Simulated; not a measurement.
# ErBi (Fm-3m): electron–phonon coupling and resistivity, part 2 of 4

Aim: how strongly do electrons couple to phonons in ErBi (Fm-3m), and what resistivity does that give?

DFT PBEsol, scalar-relativistic, plane waves, PAW, the trivalent lanthanide norm-conserving with 4f in the core.

So far. Step 2 (Relaxing cell and atoms): The largest force is now zero by symmetry and the largest stress component 2.4e-4 GPa, small enough for phonons.

## 3. Lattice stability: q 2×2×2, k 4×4×4

Couplings are defined for a stable lattice alone, so phonons come first.

input.yaml reads:

```yaml
crystal:
  lattice:
    - [0.0, 3.0914414272, 3.0914414272]
    - [3.0914414272, 0.0, 3.0914414272]
    - [3.0914414272, 3.0914414272, 0.0]
  atoms:
    - { symbol: Er, position: [0.5, 0.5, 0.5] }
    - { symbol: Bi, position: [0.0, 0.0, 0.0] }
kpoints:
  mp_grid: { grid: [4, 4, 4] }
hamiltonian:
  xc: pbesol
  pseudopotentials:
    kind: paw
    paw: { Er: "pseudopotentials/pbe/nc/lanthanide_3plus/Er.nc.paw" }
scf:
  occupations: { method: methfessel_paxton, width: 0.2 }
output:
  eigenvalues: true
phonons:
  method: dfpt
  qmesh: [2, 2, 2]
  temperatures: { t_max: 1000, t_step: 50 }
  qpath:
    path:
      - [[0.0, 0.0, 0.0], [0.5, 0.0, 0.5], [0.625, 0.25, 0.625]]
      - [[0.375, 0.375, 0.75], [0.0, 0.0, 0.0], [0.5, 0.5, 0.5], [0.5, 0.25, 0.75], [0.5, 0.0, 0.5]]
    npoints: 10
```

The run is started by

```
$ dft run input.yaml --threads 4 --pin off --max-ram 10240MiB --backend cpu --events-out ev --progress --plain --runs-dir out
```

Numbers of over 12 decimals in the logs are rounded to 6 here.

Log:

```text
[...]
Crystal: 2 atoms, lattice volume = 59.090 Å³
Basis set: ecut = 761.918815 eV, 2741 PW (Γ), exchange–correlation on 80×80×80 points (8 copies of the dense FFT grid, shifted against one another)
Bands: 17, of which v1, the nominal top of the filled ones, is band 13 counted from 1 (12 counted from 0)
Symmetry: 48 space group operations
k-points: 8 of 64
[...]
SCF iter   1: F=—  HF=-13469.388757 eV  |F-HF|=—  |Δ(HF+E_count)|=         —  Δρ=3.04e-2  dr2=5.69e-1  ethr=3.10e-3  ⟨swp⟩=5.1  Hψ=594  notcnv=0
[...]
SCF iter   9: F=-13469.217809 eV  HF=-13469.217809 eV  |F-HF|=7.28e-12  |Δ(HF+E_count)|=  1.93e-10  S|Δr|=    0.00e0  Δρ=6.28e-8  dr2=8.71e-13  ethr=1.00e-12  ⟨swp⟩=7.9  Hψ=760  notcnv=0
SCF 1 converged in 9 iterations: F = -13469.217809 eV  dr2 = 8.71e-13
[...]
SCF iter   1: F=—  HF=-13469.217817 eV  |F-HF|=—  |Δ(HF+E_count)|=         —  Δρ=6.51e-7  dr2=3.51e-10  ethr=8.35e-8  ⟨swp⟩=3.6  Hψ=1051  notcnv=0
eigensolver tolerance schedule: the retry pair's looser diagonalisation over-reported the residual by 61818.75 of it (diagonalisation noise at an unbounded share of the residual, at the tolerance the schedule requests for it); recorded, not acted on — ethr = c·dr2/N_el stays at c = 1.0e-1
[...]
SCF iter   2: F=—  HF=-13469.217809 eV  |F-HF|=—  |Δ(HF+E_count)|=   7.59e-6  S|Δr|=    0.00e0  Δρ=5.39e-7  dr2=3.67e-10  ethr=1.35e-12  ⟨swp⟩=4.4  Hψ=381  notcnv=0
[...]
SCF iter   5: F=-13469.217809 eV  HF=-13469.217809 eV  |F-HF|=7.28e-12  |Δ(HF+E_count)|=  9.09e-12  S|Δr|=    0.00e0  Δρ=1.03e-7  dr2=7.90e-12  ethr=1.00e-12  ⟨swp⟩=2.1  Hψ=373  notcnv=0
SCF 2 converged in 5 iterations: F = -13469.217809 eV  dr2 = 7.90e-12
phonons: the bands overlap, so this run is a metal and interpolates without the dipole-dipole term. If the crystal is really an insulator or semiconductor, its LO-TO splitting is missing
NSCF: frozen V_eff on 8 k-points
[...]
DFPT response loops at q = (0, 0, 0) (fractional): preconditioner auto → Kerker (q_TF=auto, 2.379 Å⁻¹) (partly filled bands, converged f_vac=0.000); β = 1.00, the filter's whole step (`scf.mixing.beta` (0.50) is not read by the response loops under this deck's `scf.mixing.preconditioner`; to damp them name `kerker` or `kerker_dos`, under which they read `scf.mixing.beta`, and type it under 1.00, their step now; both keys bind the ground state too); Broyden in place of MSR1
[...]
SCF converged after 9 iterations
Stability not checked: this state was not tested for a lower state beside it, because cold or Methfessel-Paxton smearing, or corrected tetrahedra, fill the levels in a way that the test cannot read (fill_not_monotonic; see scf.lower_state_search)
Free energy (F): -13469.217809 eV
[...]
Internal energy: -13469.222174 eV  (E = F + TS)
E sigma→0 (E₀):  -13469.218900 eV
Entropy (-TS):   0.004365 eV (2.182 meV/atom)
Fermi energy:    11.076996 eV
Step filling:    the computed levels leave a gap of 0.6371 eV = 3.2 smearing widths at the electron count; against every level under it full and every level over it empty, smearing changes F+E_penalty+E_count by +0.739 meV and its σ→0 estimate by -0.352 meV
[...]
--- Band table (eV; the first three rows and the last of 8) ---
  k-point 0: bands = [... 9 lower, -0.3294, 12.2029, 12.2029, 12.2029, 12.3317, 12.3317, 12.3317, 13.1601]
  k-point 1: bands = [... 9 lower, 0.2418, 8.4730, 10.1912, 10.1912, 12.7812, 13.0859, 13.0859, 16.0337]
  k-point 2: bands = [... 9 lower, 0.9995, 6.5267, 9.3582, 9.3582, 14.0709, 14.0709, 14.0889, 14.3254]
  k-point 7: bands = [... 9 lower, 0.9167, 8.6396, 8.6396, 8.6760, 13.5922, 13.5922, 13.8019, 14.8539]
--- Phonons (Γ-DFPT): 2 representative perturbations + reference (Σ response iterations 6) ---
  ASR residual: 7.617e-5 → 0.000e0 eV/Å²; symmetrization residual: 3.446e-6 eV/Å²
  ASR residual per site (eV/Å²): 7.62e-5 4.65e-5
  Γ frequencies (cm⁻¹): 0.00 0.00 0.00 115.34 115.34 115.34
--- Phonons (arbitrary-q DFPT): 3 irreducible q on the 2×2×2 mesh ---
  q = [0.0000, 0.0000, 0.0000] (star 1, of the zone-centre solve; hermiticity 1.52e-6, symmetrization 1.15e-12): -0.00 0.00 0.00 115.34 115.34 115.34
  q = [0.0000, 0.0000, -0.5000] (star 4, 2 solved perturbations on 24 of 64 k-point pairs; hermiticity 4.84e-9, symmetrization 2.37e-9): 83.71 83.71 89.25 89.25 104.35 122.88
  q = [0.0000, -0.5000, -0.5000] (star 3, 4 solved perturbations in 62 linear systems a pass and spin channel, the states on 18 of 64 k-point pairs; hermiticity 1.83e-5, symmetrization 1.56e-9): 42.02 42.02 46.12 107.98 107.98 127.04
  sum rule: each row above includes the acoustic sum rule's correction from the zone centre's row sums; it moved no ω² by more than (0.35 cm⁻¹)²
  mesh force constants: q→R imaginary residual 4.07e-17; ASR residual 7.617e-5 → 0.000e0 eV/Å²; symmetrization residual 2.665e-15 eV/Å²
  interpolated dispersion: 62 rows × 6 modes
  density of states and harmonic sums: on the 18×18×18 q-mesh, interpolated from the force constants of a 2×2×2 supercell (no non-analytic term)
  largest difference from the sums on the solved wave vectors: F 8.41e-2 eV, S 1.16e-4 and C_V 3.23e-5 eV/K
  zero-point energy: 0.032429 eV/cell   skipped modes (ω ≤ 0): 3   left out of the sums: 8.57e-5 of the cell's modes: C_V's classical limit lies that fraction below 3 k_B per atom; for a crystal, a wire or a layer, F and S can be off by more, and a phonons.interpolated_qmesh denser along its periods is the remedy for the sampling
```

Run time: 14 s. Hardware: 4 threads of Arm Neoverse V1, shared host; peak memory 0.61 GiB; 50 s of CPU time.

Reading the cycles: dr2 is the Hartree energy of the density residual (eV), the measure of convergence; HF is the Harris–Foulkes estimate of the energy, which meets the free energy F at convergence.

This step gave:

```
zero point energy                                                              : 0.03243 eV/cell
share of imaginary modes in the plain interpolation between solved wavevectors : 0
highest frequency, solved or plainly interpolated                              : 127.0 cm⁻¹
Debye temperature (second moment)                                              : 169 K
```

Solved on the 2×2×2 mesh alone; all other wavevectors are interpolated. Phonon branches along the path, in cm⁻¹:

| point | branch 1 | branch 2 | branch 3 | branch 4 | branch 5 | branch 6 |
| --- | --- | --- | --- | --- | --- | --- |
| Γ | 0 | 0 | 0 | 115 | 115 | 115 |
| halfway | 40 | 40 | 90 | 95 | 115 | 115 |
| X | 42 | 42 | 46 | 108 | 108 | 127 |
| halfway | 46 | 48 | 51 | 107 | 109 | 126 |
| U | 52 | 55 | 70 | 102 | 111 | 125 |
| jump to K | 52 | 55 | 70 | 102 | 111 | 125 |
| halfway | 46 | 67 | 86 | 95 | 112 | 118 |
| Γ | 0 | 0 | 0 | 115 | 115 | 115 |
| halfway | 52 | 52 | 72 | 107 | 107 | 120 |
| L | 84 | 84 | 89 | 89 | 104 | 123 |
| halfway | 64 | 66 | 90 | 92 | 114 | 121 |
| W | 51 | 51 | 86 | 86 | 121 | 121 |
| halfway | 46 | 49 | 60 | 103 | 112 | 126 |
| X | 42 | 42 | 46 | 108 | 108 | 127 |

The phonon branches as a text plot (rows in cm⁻¹):

```
    124 |         ***********                 ******       ******
    119 |                    *******      ****      ********
    114 |*********         *    ***********           **    **
    108 |   *   * ********* ****  **       **      ***        ***
    103 |               ***      *           *  ***           *
     98 |    ***           * **               **            **
     93 |                   *  **             * * ******   *
     87 |      *             ****                *     ****
     82 |       *          *                 *  ***        *
     77 |    **              ***               *   **
     71 |        *        * *    *          *       **      *
     66 |                *      *             *       *      *
     61 |   *     **    *  *               * *         *
     56 |                 *****  ***                    *     *
     50 |           *  ****    *            *            ******
     45 |        *** ***        * **      **                  ***
     40 |  *   **   **           *  *                           *
     34 |    **                           *
     29 |   *                     ***    *
     24 | *                         *    *
     19 |  *                         *  *
     13 |                            *  *
      8 | *
      3 |*                            **
         Γ           X  U|K            Γ         L        W     X
```

Lowest modes at the softest wavevector of the mesh. The modes at q = (0.000, 0.500, 0.500) (shares of kinetic energy by element, %):

| mode | frequency (cm⁻¹) | Er % | Bi % |
| --- | --- | --- | --- |
| 1 | 42.0 | 51 | 49 |
| 2 | 42.0 | 51 | 49 |
| 3 | 46.1 | 50 | 50 |
| 4 | 108.0 | 49 | 51 |
| 5 | 108.0 | 49 | 51 |
| 6 | 127.0 | 50 | 50 |

Displacements in mode 2 (42.0 cm⁻¹), the largest set to 1, in the home cell:
```
Er1  0.00 -1.00  0.34
Bi2  0.00  0.88 -0.30
```

Displacements in mode 3 (46.1 cm⁻¹), the largest set to 1, in the home cell:
```
Er1 1.00 0.00 0.00
Bi2 0.90 0.00 0.00
```

Among the solved wavevectors the lowest mode, translations apart, is 42 cm⁻¹, so these are real on this k mesh.

## 4. Resistivity: q 2×2×2, k 4×4×4, scattering 8×8×8

A first run on coarse meshes.

Edit input.yaml of step 3 so:

```diff
@@ -28 +28,6 @@
     npoints: 10
+  electrical_resistivity:
+    mesh: [8, 8, 8]
+    temperatures: [20.0, 50.0, 77.0, 100.0, 150.0, 200.0, 300.0, 400.0, 600.0, 800.0]
+  superconductivity: { mesh: [8, 8, 8], eliashberg_equations: false }
+  electron_occupations: "off"
```

Log:

```text
[...]
Crystal: 2 atoms, lattice volume = 59.090 Å³
Basis set: ecut = 761.918815 eV, 2741 PW (Γ), exchange–correlation on 80×80×80 points (8 copies of the dense FFT grid, shifted against one another)
Bands: 17, of which v1, the nominal top of the filled ones, is band 13 counted from 1 (12 counted from 0)
Symmetry: 48 space group operations
k-points: 8 of 64
[...]
SCF iter   1: F=—  HF=-13469.388757 eV  |F-HF|=—  |Δ(HF+E_count)|=         —  Δρ=3.04e-2  dr2=5.69e-1  ethr=3.10e-3  ⟨swp⟩=5.1  Hψ=594  notcnv=0
[...]
SCF iter   9: F=-13469.217809 eV  HF=-13469.217809 eV  |F-HF|=7.28e-12  |Δ(HF+E_count)|=  1.93e-10  S|Δr|=    0.00e0  Δρ=6.28e-8  dr2=8.71e-13  ethr=1.00e-12  ⟨swp⟩=7.9  Hψ=760  notcnv=0
SCF 1 converged in 9 iterations: F = -13469.217809 eV  dr2 = 8.71e-13
[...]
SCF iter   5: F=-13469.217809 eV  HF=-13469.217809 eV  |F-HF|=7.28e-12  |Δ(HF+E_count)|=  9.09e-12  S|Δr|=    0.00e0  Δρ=1.03e-7  dr2=7.90e-12  ethr=1.00e-12  ⟨swp⟩=2.1  Hψ=373  notcnv=0
SCF 2 converged in 5 iterations: F = -13469.217809 eV  dr2 = 7.90e-12
[...]
SCF iter   1: F=—  HF=-13469.388757 eV  |F-HF|=—  |Δ(HF+E_count)|=         —  Δρ=3.04e-2  dr2=5.69e-1  ethr=3.10e-3  ⟨swp⟩=5.1  Hψ=594  notcnv=0
[...]
SCF iter   9: F=-13469.217809 eV  HF=-13469.217809 eV  |F-HF|=3.64e-12  |Δ(HF+E_count)|=  1.93e-10  S|Δr|=    0.00e0  Δρ=6.28e-8  dr2=8.63e-13  ethr=1.00e-12  ⟨swp⟩=3.6  Hψ=384  notcnv=0
SCF 3 converged in 9 iterations: F = -13469.217809 eV  dr2 = 8.63e-13
[...]
SCF converged after 9 iterations
[...]
Free energy (F): -13469.217809 eV
[...]
Internal energy: -13469.222174 eV  (E = F + TS)
E sigma→0 (E₀):  -13469.218900 eV
Entropy (-TS):   0.004365 eV (2.182 meV/atom)
Fermi energy:    11.076996 eV
[...]
--- Band table (eV; the first three rows and the last of 8) ---
  k-point 0: bands = [... 9 lower, -0.3294, 12.2029, 12.2029, 12.2029, 12.3317, 12.3317, 12.3317, 13.1601]
  k-point 1: bands = [... 9 lower, 0.2418, 8.4730, 10.1912, 10.1912, 12.7812, 13.0859, 13.0859, 16.0337]
  k-point 2: bands = [... 9 lower, 0.9995, 6.5267, 9.3582, 9.3582, 14.0709, 14.0709, 14.0889, 14.3254]
  k-point 7: bands = [... 9 lower, 0.9167, 8.6396, 8.6396, 8.6760, 13.5922, 13.5922, 13.8019, 14.8539]
[...]
ASR residual: 6.798e-5 → 0.000e0 eV/Å²; symmetrization residual: 3.379e-8 eV/Å²
  ASR residual per site (eV/Å²): 4.99e-5 6.80e-5
  Γ frequencies (cm⁻¹): 0.00 0.00 0.00 115.34 115.34 115.34
--- Phonons (arbitrary-q DFPT): 3 irreducible q on the 2×2×2 mesh ---
[...]
interpolated dispersion: 62 rows × 6 modes
[...]
--- Electrical resistivity: potentials and phonons of a 2×2×2 supercell ---
  scattering by harmonic phonons alone, with no dipole-dipole term; scattering by other electrons, impurities, surfaces and spin disorder is left out, and so is spin–orbit coupling
  the resistivity is that of a variational response, whose dependence on the energy is improved iteratively
  at the Fermi level of each mesh (of a tensor a third of its trace):
           mesh   spin    states/(eV spin)  plasma energy (eV)         λ      λ_tr    ħω_log (meV)
          8×8×8                     0.1651              2.3624    0.1351    0.1446          11.416
          4×4×4                     0.1591              1.6849    0.1292    0.1352          11.347
  resistivity on the deck's mesh, µΩ·cm:
     T (K)       trace/3  mesh converged            xx            yy            zz    lowest order   relaxation time
     20.00     1.2654e-1              no     1.2654e-1     1.2654e-1     1.2654e-1       2.0405e-1         1.3269e-1
     50.00      2.4284e0              no      2.4284e0      2.4284e0      2.4284e0        2.8264e0          2.3184e0
     77.00      5.7543e0              no      5.7543e0      5.7543e0      5.7543e0        6.0563e0          5.4496e0
    100.00      8.5276e0              no      8.5276e0      8.5276e0      8.5276e0        8.7427e0          8.0658e0
    150.00      1.4138e1              no      1.4138e1      1.4138e1      1.4138e1        1.4279e1          1.3370e1
    200.00      1.9433e1              no      1.9433e1      1.9433e1      1.9433e1        1.9571e1          1.8380e1
    300.00      2.9628e1              no      2.9628e1      2.9628e1      2.9628e1        2.9852e1          2.8025e1
    400.00      3.9547e1              no      3.9547e1      3.9547e1      3.9547e1        3.9965e1          3.7401e1
    600.00      5.8886e1              no      5.8886e1      5.8886e1      5.8886e1        5.9952e1          5.5643e1
    800.00      7.7819e1              no      7.7819e1      7.7819e1      7.7818e1        7.9790e1          7.3445e1
  mean free path at 20 K (of a tensor a third of its trace): 6192 nm by what each carries, 4577 by the Fermi surface alone
  Hall coefficient in a weak field at 20 K (a third of the trace): 2.346e-9 m³/C (how far it moves between the two finest meshes is not known); by each state's relaxation time: 1.871e-9 m³/C; by a constant relaxation time: 8.009e-10 m³/C
[...]
the resistivity times a path that all electrons share, by the Fermi surface of the deck's mesh alone (a third of the trace): 5.792e-15 Ω·m²
  not converged in the mesh (λ; λ_tr; the resistivity at 20 K by 107.98 %; the resistivity at 50 K by 99.77 %; the resistivity at 77 K by 91.16 %; the resistivity at 100 K by 88.83 %; the resistivity at 150 K by 87.51 %; the resistivity at 200 K by 87.20 %; the resistivity at 300 K by 86.67 %; the resistivity at 400 K by 85.90 %; the resistivity at 600 K by 83.96 %; the resistivity at 800 K by 81.43 %): between neigh [...]
  vibrations of 8 cells: unjudged by the run; compare a larger repeat
  the changes of the potential over all sites missed a rigid shift's by 0.00 % (the site terms' by 0.00 %)
  between the force constants' wavevectors the phonons are obtained by Fourier interpolation alone: phonons.electron_occupations is off
--- Superconductivity: potentials and phonons of a 2×2×2 supercell ---
  pairing by harmonic phonons, in the closed forms alone; spin fluctuations are left out, and so is spin–orbit coupling
           mesh         λ    ħω_log (meV)  μ* declared at (meV)
          8×8×8    0.1351          11.416               12.391
          4×4×4    0.1292          11.347               12.125
  λ by the species' shares of the modes' patterns: Er 0.0692, Bi 0.0659
  transition temperature on the deck's mesh (K), isotropic and anisotropic, restricted to the Fermi surface (FSR) and over the full bandwidth (FBW), and the last with the density of states resolved in a narrower window:
        μ*   McMillan   Allen–Dynes      iso. FSR      iso. FBW    aniso. FSR    aniso. FBW  narrow window
      0.08      0.000         0.000             -             -             -             -              -
      0.10      0.000         0.000             -             -             -             -              -
      0.12      0.000         0.000             -             -             -             -              -
      0.13          -             -             -             -             -             -              -
      0.14          -             -             -             -             -             -              -
      0.16          -             -             -             -             -             -              -
      0.20          -             -             -             -             -             -              -
  not judged without the Eliashberg equations: between neighbouring meshes, the two finest first, λ moves by 4.33 %
  vibrations of 8 cells: unjudged by the run; compare a larger repeat
[...]
```

The job ended after 27 s (4 threads; peak memory 1.2 GiB).

This step gave:

```
resistivity at 300 K                 : 29.63 μΩ cm
coupling constant λ                  : 0.1351
density of states at the Fermi level : 0.1651 states/eV a spin and cell
log mean phonon energy ħω_log        : 11.42 meV
transport coupling constant λ_tr     : 0.1446, 0.1446, 0.1446 (xx, yy, zz)
Drude plasma energy                  : 2.362, 2.362, 2.362 eV (xx, yy, zz)
resistivity times mean free path     : 57.92, 57.92, 57.92 × 10⁻¹⁶ Ω m² (xx, yy, zz)
second-moment phonon energy ħω₂      : 12.39 meV
coupling λ by branch                 : 0.00732, 0.0114, 0.0171, 0.0364, 0.0414, 0.0213 (branches by rank of frequency)
```

Phonon-limited, linearised Boltzmann equation on a 8x8x8 mesh. Resistivity, along x against temperature:

| temperature (K) | resistivity, along x (μΩ cm) |
| --- | --- |
| 20 | 0.127 |
| 50 | 2.43 |
| 77 | 5.75 |
| 100 | 8.53 |
| 150 | 14.1 |
| 200 | 19.4 |
| 300 | 29.6 |
| 400 | 39.5 |
| 600 | 58.9 |
| 800 | 77.8 |

By its own test the run is not converged in the mesh. λ = 0.135 and 29.6 μΩ cm at 300 K. The run's own test puts 87 % between its two finest meshes on the component of the resistivity at 300 K that moves most, so it is not converged.

(Continued in part 3 of 4.)

[Logs are printed without paths, hosts, clocks, repeated set-up lines and the standing remarks that a program may print on its own settings, such as how far it seeks lower states.]

[Hosts, paths, dates, database ids (printed as entryN), source tags and the programs' standing remarks are cut or masked in the printed files.]
